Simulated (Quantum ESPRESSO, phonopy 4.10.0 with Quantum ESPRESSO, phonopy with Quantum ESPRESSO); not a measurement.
# WS2, 2 layers: zone-centre modes from displaced atoms, part 2 of 2

Is this structure of WS2, 2 layers stable at the zone centre?

Quantum ESPRESSO 7.5; DFT PBEsol+D3(BJ), plane waves, GBRV ultrasoft pseudopotentials (first level; the others are named where they enter).

So far. Step 4 (Force constants by phonopy, Quantum ESPRESSO …): The lowest optical mode at Γ lies at 25 cm⁻¹. The 3 lowest optical modes, in which whole layers slide or breathe, lie at 25 and 42 cm⁻¹.

**7. From forces to phonons, Quantum ESPRESSO PBEsol+D2 (own cell)**

Level of this step: DFT PBEsol+D2, plane waves, GBRV ultrasoft pseudopotentials (phonopy 4.10.0 with Quantum ESPRESSO).

Input file phonons.py:

```python
import numpy as np
import phonopy

ph = phonopy.load('phonopy_disp.yaml', produce_fc=False, is_nac=False)
f = np.load('forces.npy')
ph.forces = f - f.mean(axis=1, keepdims=True)
ph.produce_force_constants()
ph.symmetrize_force_constants()
ph.run_qpoints([[0, 0, 0]])
print('THz', np.round(ph.qpoints.frequencies[0], 3))
ph.set_irreps([0, 0, 0], degeneracy_tolerance=0.05)
ph.show_irreps()
```

Run with:

```console
$ python phonons.py
```

The program printed:

```text
THz [-0.     0.     0.     0.768  0.768  1.227  8.88   8.88   8.949  8.949
 10.708 10.708 10.709 10.709 12.518 12.675 13.187 13.337]

-------------------------------
  Irreducible representations
-------------------------------
q-point: [0. 0. 0.]
Point group: -3m
Point group at q-point: -3m

Original rotation matrices:

     1         2         3         4         5         6
 --------  --------  --------  --------  --------  --------
  1  0  0  -1  0  0   0 -1  0   0  1  0  -1  1  0   1 -1  0
  0  1  0   0 -1  0   1 -1  0  -1  1  0  -1  0  0   1  0  0
  0  0  1   0  0 -1   0  0  1   0  0 -1   0  0  1   0  0 -1

     7         8         9        10        11        12
 --------  --------  --------  --------  --------  --------
  0  1  0   0 -1  0   1 -1  0  -1  1  0  -1  0  0   1  0  0
  1  0  0  -1  0  0   0 -1  0   0  1  0  -1  1  0   1 -1  0
  0  0 -1   0  0  1   0  0 -1   0  0  1   0  0 -1   0  0  1

Transformation matrix:

 1.000  0.000  0.000
 0.000  1.000  0.000
 0.000  0.000  1.000

Rotation matrices after transformation matrix:

     E         i        C3        S6        C3        S6
 --------  --------  --------  --------  --------  --------
  1  0  0  -1  0  0   0 -1  0   0  1  0  -1  1  0   1 -1  0
  0  1  0   0 -1  0   1 -1  0  -1  1  0  -1  0  0   1  0  0
  0  0  1   0  0 -1   0  0  1   0  0 -1   0  0  1   0  0 -1

    C2'       sgd       C2'       sgd       C2'       sgd
 --------  --------  --------  --------  --------  --------
  0  1  0   0 -1  0   1 -1  0  -1  1  0  -1  0  0   1  0  0
  1  0  0  -1  0  0   0 -1  0   0  1  0  -1  1  0   1 -1  0
  0  0 -1   0  0  1   0  0 -1   0  0  1   0  0 -1   0  0  1

Character table:

  1 (  -0.000): Not found. Try adjusting tolerance value in IRREPS.
    ( 3,   0.0) ( 3, 180.0) ( 0,   0.0) ( 0,   0.0) ( 0,   0.0) ( 0,   0.0)
    ( 1, 180.0) ( 1,   0.0) ( 1, 180.0) ( 1,   0.0) ( 1, 180.0) ( 1,   0.0)

  4 (   0.768): Eg
    ( 2,   0.0) ( 2,   0.0) ( 1, 180.0) ( 1, 180.0) ( 1, 180.0) ( 1, 180.0)
    ( 0,   0.0) ( 0,   0.0) ( 0,   0.0) ( 0,   0.0) ( 0,   0.0) ( 0,   0.0)

  6 (   1.227): A1g
    ( 1,   0.0) ( 1,   0.0) ( 1,   0.0) ( 1,   0.0) ( 1,   0.0) ( 1,   0.0)
    ( 1,   0.0) ( 1,   0.0) ( 1,   0.0) ( 1,   0.0) ( 1,   0.0) ( 1,   0.0)

  7 (   8.880): Eu
    ( 2,   0.0) ( 2, 180.0) ( 1, 180.0) ( 1,   0.0) ( 1, 180.0) ( 1,   0.0)
    ( 0,   0.0) ( 0,   0.0) ( 0,   0.0) ( 0,   0.0) ( 0,   0.0) ( 0,   0.0)

  9 (   8.949): Eg
    ( 2,   0.0) ( 2,   0.0) ( 1, 180.0) ( 1, 180.0) ( 1, 180.0) ( 1, 180.0)
    ( 0,   0.0) ( 0,   0.0) ( 0,   0.0) ( 0,   0.0) ( 0,   0.0) ( 0,   0.0)

 11 (  10.708): Not found. Try adjusting tolerance value in IRREPS.
    ( 4,   0.0) ( 0,   0.0) ( 2, 180.0) ( 0,   0.0) ( 2, 180.0) ( 0,   0.0)
    ( 0,   0.0) ( 0,   0.0) ( 0,   0.0) ( 0,   0.0) ( 0,   0.0) ( 0,   0.0)

 15 (  12.518): A2u
    ( 1,   0.0) ( 1, 180.0) ( 1,   0.0) ( 1, 180.0) ( 1,   0.0) ( 1, 180.0)
    ( 1, 180.0) ( 1,   0.0) ( 1, 180.0) ( 1,   0.0) ( 1, 180.0) ( 1,   0.0)

 16 (  12.675): A1g
    ( 1,   0.0) ( 1,   0.0) ( 1,   0.0) ( 1,   0.0) ( 1,   0.0) ( 1,   0.0)
    ( 1,   0.0) ( 1,   0.0) ( 1,   0.0) ( 1,   0.0) ( 1,   0.0) ( 1,   0.0)

 17 (  13.187): A2u
    ( 1,   0.0) ( 1, 180.0) ( 1,   0.0) ( 1, 180.0) ( 1,   0.0) ( 1, 180.0)
    ( 1, 180.0) ( 1,   0.0) ( 1, 180.0) ( 1,   0.0) ( 1, 180.0) ( 1,   0.0)

 18 (  13.337): A1g
    ( 1,   0.0) ( 1,   0.0) ( 1,   0.0) ( 1,   0.0) ( 1,   0.0) ( 1,   0.0)
    ( 1,   0.0) ( 1,   0.0) ( 1,   0.0) ( 1,   0.0) ( 1,   0.0) ( 1,   0.0)
```

Numbers from this step:

* highest optical zone-centre mode (no LO-TO term): 444.9 cm⁻¹
* lowest optical zone-centre mode: 25.61 cm⁻¹

No LO-TO term; unit eigenvectors of the mass-weighted matrix. The modes at Γ (shares of kinetic energy by element, %):

| mode | frequency (cm⁻¹) | W % | S % |
| --- | --- | --- | --- |
| 1 | 0.0 | 74 | 26 |
| 2 | 0.0 | 74 | 26 |
| 3 | 0.0 | 74 | 26 |
| 4 | 25.6 | 74 | 26 |
| 5 | 25.6 | 74 | 26 |
| 6 | 40.9 | 75 | 25 |
| 7 | 296.2 | 0 | 100 |
| 8 | 296.2 | 0 | 100 |
| 9 | 298.5 | 0 | 100 |
| 10 | 298.5 | 0 | 100 |
| 11 | 357.2 | 26 | 74 |
| 12 | 357.2 | 26 | 74 |
| 13 | 357.2 | 26 | 74 |
| 14 | 357.2 | 26 | 74 |
| 15 | 417.6 | 0 | 100 |
| 16 | 422.8 | 1 | 99 |
| 17 | 439.9 | 26 | 74 |
| 18 | 444.9 | 24 | 76 |

The highest optical mode goes from 444.8 cm⁻¹ in the first level to 444.9 cm⁻¹, in a cell 1.1 % larger. The 3 lowest optical modes, in which whole layers slide or breathe, lie at 26 and 41 cm⁻¹.

**8. The two compared: Quantum ESPRESSO PBEsol+D3(BJ) GBRV ultrasoft 40 (own cell) and Quantum ESPRESSO PBEsol+D2 GBRV ultrasoft 40 (own cell)**

Modes are matched by rank at each shared wavevector, so modes of unlike symmetry can be paired where their order differs.

Numbers from this step:

```
root-mean-square difference : 1.47 cm⁻¹
largest difference          : 1.98 cm⁻¹
```

The 12 of 15 modes that differ most. Frequencies side by side:

| q (reciprocal lattice) | mode | Quantum ESPRESSO PBEsol+D3(BJ) GBRV ultrasoft 40 (own cell) (cm⁻¹) | Quantum ESPRESSO PBEsol+D2 GBRV ultrasoft 40 (own cell) (cm⁻¹) |
| --- | --- | --- | --- |
| 0 0 0 | 4 | 24.73 | 25.61 |
| 0 0 0 | 5 | 24.73 | 25.61 |
| 0 0 0 | 7 | 297.9 | 296.2 |
| 0 0 0 | 8 | 297.9 | 296.2 |
| 0 0 0 | 9 | 300.1 | 298.5 |
| 0 0 0 | 10 | 300.1 | 298.5 |
| 0 0 0 | 11 | 359 | 357.2 |
| 0 0 0 | 12 | 359 | 357.2 |
| 0 0 0 | 13 | 359 | 357.2 |
| 0 0 0 | 14 | 359 | 357.2 |
| 0 0 0 | 15 | 419.1 | 417.6 |
| 0 0 0 | 17 | 441.8 | 439.9 |

The largest difference on the solved modes is 1.98 cm⁻¹, 0.45 % of the first level's highest frequency.

**9. The ladder**

Results and cost are set side by side.

Optical modes at the zone centre, no LO-TO term; the CPU times of displaced-cell rows hold their relaxation where they had one. Levels:

| level | volume (Å³/atom) | highest (cm⁻¹) | median (cm⁻¹) | lowest optical (cm⁻¹) | imaginary modes | CPU time (s) |
| --- | --- | --- | --- | --- | --- | --- |
| Quantum ESPRESSO PBEsol+D3(BJ) GBRV ultrasoft 40 (own cell) | 34.2 | 444.8 | 359 | 24.7 | 0 | 4886 |
| Quantum ESPRESSO PBEsol+D2 GBRV ultrasoft 40 (own cell) | 34.57 | 444.9 | 357.2 | 25.6 | 0 | 5289 |

The highest mode spans 444.8 to 444.9 cm⁻¹ over the rows.

**10. Results**

| Property | Result |
| --- | --- |
| space group after relaxation | P-3m1 |
| highest and lowest optical mode, Quantum ESPRESSO PBEsol+D3(BJ) GBRV ultrasoft 40 (own cell) | 445 and 25 cm⁻¹ |
| highest and lowest optical mode, Quantum ESPRESSO PBEsol+D2 GBRV ultrasoft 40 (own cell) | 445 and 26 cm⁻¹ |
| highest optical zone-centre mode (no LO-TO term) (first level) | 444.8 cm⁻¹ |

**Reading.** With Quantum ESPRESSO PBEsol+D3(BJ) the optical modes of WS2 at the zone centre run from 25 to 445 cm⁻¹, so it is stable at Γ. Each in its own relaxed cell, Quantum ESPRESSO PBEsol+D2 GBRV ultrasoft 40 misses Quantum ESPRESSO PBEsol+D3(BJ) GBRV ultrasoft 40 by 0.33 % of its highest frequency (root mean square). The rigid-layer modes lie at 25 and 42 cm⁻¹ with PBEsol+D3(BJ); 26 and 41 cm⁻¹ with PBEsol+D2. For D2 with PBEsol, pw.x's default scale, that of PBE, was used. Where modes are paired by rank, a crossing of modes can hide larger changes than these shares show. No row of the table has an imaginary mode at the zone centre; other wavevectors were not solved. These are harmonic frequencies at zero temperature: anharmonic shifts and linewidths and thermal expansion are left out. Spin-orbit coupling is left out, which can matter for the heavy elements here. The sheet is repeated along c with vacuum between and no cut of the Coulomb interaction. The slab follows the bulk's usual stacking. Volumes include the vacuum, so their changes are changes of area.

Wall times in the study that this comes from, which may hold more runs than are used here (Quantum ESPRESSO, WS2, 6 atoms, k-mesh 9×9×1), all on 4 threads of Arm Neoverse V1, shared host:

| run | level | supercell | wall time |
| --- | --- | --- | --- |
| relax cell and atoms | PBEsol+D3(BJ) | – | 13 min |
| forces on displaced supercells | PBEsol+D3(BJ) | 1×1×1 | 7.5 min |
| forces on displaced supercells | PBEsol+D2 | 1×1×1 | 8 min |

[Host names and launcher messages were left out of these logs when they were recorded.]

[Logs are printed without paths, hosts, clocks, repeated set-up lines and the standing remarks that a program may print on its own settings, such as how far it seeks lower states.]

[Hosts, paths, dates, database ids (printed as entryN), source tags and the programs' standing remarks are cut or masked in the printed files.]
